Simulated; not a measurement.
Consider ReS2 (1T sheet).

The cell holds 3 atoms: 1 Re and 2 S. Its edges and angles: a = 3.103 Å, b = 3.103 Å, c = 29.617 Å, α = 90.0°, β = 90.0°, γ = 120.0°. Vacuum lies along c.

```xyz
3
Lattice="0.0000 2.1944 2.1944 2.1944 -2.1944 0.0000 17.0995 17.0995 -17.0995" Properties=species:S:1:pos:R:3
Re    5.4584    5.4584   -5.4584
S     7.8624    5.6679   -5.6679
S     5.2489    5.2489   -3.0545
```

The structure was relaxed with PBE. The structure was generated from a model, not taken from a measurement. The runs that relaxed it are not among those shown. The program's search for lower electronic states was switched off, so nothing shows that the state found is the lowest. Spin-orbit coupling is left out unless a run names it. PAW set soft_2, made with PBE.

A constrained-RPA run (non-magnetic PBE; Re t2g + anion p, bands v8 to c1, 6×6×1 mesh, medium accuracy) builds 9 functions on bands 9.3 eV wide, with 15.0 electrons in the window. The bare on-site interaction is 13.2 eV and the bare J 0.54 eV.

**Question.** Estimate U, U′ and J.

On the Re t2g shell, U = 3.98 eV (30 % of the bare value), U′ = 3.16 eV, J = 0.39 eV.

The parent state is non-magnetic and the interaction static (zero frequency); U depends on the window and the orbitals, so it belongs to this model alone. Spin-orbit coupling, which is strong for atoms this heavy, is left out. A window that holds the anion p bands defines a model with explicit ligands; its U belongs to that model and is not the U of DFT+U.

Measured cost: 93 s on 8 threads of Arm Neoverse V2, shared host (SCF and constrained RPA, PBE, ReS2, 3 atoms, k-mesh 12×12×1, cutoff 420 eV, screening k-mesh 6×6×1).

[Paths, hosts, dates, memory and timing lines, banners, echoed tables and standing remarks are left out of the program output.]

[Logs are printed without paths, hosts, clocks, repeated set-up lines and the standing remarks that a program may print on its own settings, such as how far it seeks lower states.]

[Runs of the session that timed out or met a known fault of the program may be left out.]

[Hosts, paths, dates, database ids (printed as entryN), source tags and the programs' standing remarks are cut or masked in the printed files.]
